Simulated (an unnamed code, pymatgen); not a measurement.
**SiAs₃: calculated diffraction lines**

Space group P6_3/mmc (no. 194), a = 5.8394 Å, c = 5.2053 Å.

| site | atom | x | y | z |
| --- | --- | --- | --- | --- |
| 6h | As | 0.1822 | 0.3644 | 1/4 |
| 2d | Si | 1/3 | 2/3 | 3/4 |

The structure is made up (other elements in a known structure type) and was relaxed with DFT (PBE) in that symmetry; it need not be stable.

Give the powder pattern for neutrons of λ = 2.0775 Å, 2θ from 10° to 80° (lines of intensity 1 or more; no thermal factor).

| 2θ (°) | d (Å) | I | hkl |
| --- | --- | --- | --- |
| 33.283 | 3.6272 | 7.0 | 101 |
| 47.045 | 2.6027 | 30.2 | 002 |
| 48.511 | 2.5285 | 20.3 | 200 |
| 54.350 | 2.2744 | 100.0 | 201 |
| 65.838 | 1.9114 | 5.3 | 210 |
| 69.886 | 1.8136 | 23.2 | 202 |
| 78.533 | 1.6412 | 1.8 | 103 |

The strongest lines are 201 at 54.35°, 002 at 47.05° and 202 at 69.89°. These are simulated lines (pymatgen; kinematic powder neutron diffraction, constant wavelength, bound coherent scattering lengths of natural elements, Lorentz factor 1/(sin² θ cos θ), nuclear scattering alone).

Intensity goes as |F|² × multiplicity × Lorentz factor, with F = Σ b exp(−B s²) × Σ exp 2πi(hx + ky + lz) over the elements, s = sin θ/λ (b in fm):

| hkl | s (Å⁻¹) | As: b·T × phase sum | Si: b·T × phase sum | abs F | m | L | I |
| --- | --- | --- | --- | --- | --- | --- | --- |
| 201 | 0.220 | 6.58 × (-4.99) | 4.15 × (-1.73) | 40.0 | 12 | 5.4 | 100.0 |
| 103 | 0.305 | 6.58 × (2.14) | 4.15 × (-1.73) | 6.9 | 12 | 3.2 | 1.8 |
| 202 | 0.276 | 6.58 × (2.90) | 4.15 × (1.00) | 23.2 | 12 | 3.7 | 23.2 |

For 201, |F| is 84 % of what all atoms in phase would give; for 103 it is 14 %.

Measured cost of the runs behind these results (SiAs3), all on 4 threads of Arm Neoverse V2, shared host:

| program | run | level | atoms | k-mesh | cutoff | wall time |
| --- | --- | --- | --- | --- | --- | --- |
| pymatgen | neutron powder pattern | – | – | – | – | 1.2 s |
| unnamed code | cell relaxation | PBE | 8 | 5×5×6 | 420 eV | 31 s |

[A formula made up here can match a known compound.]
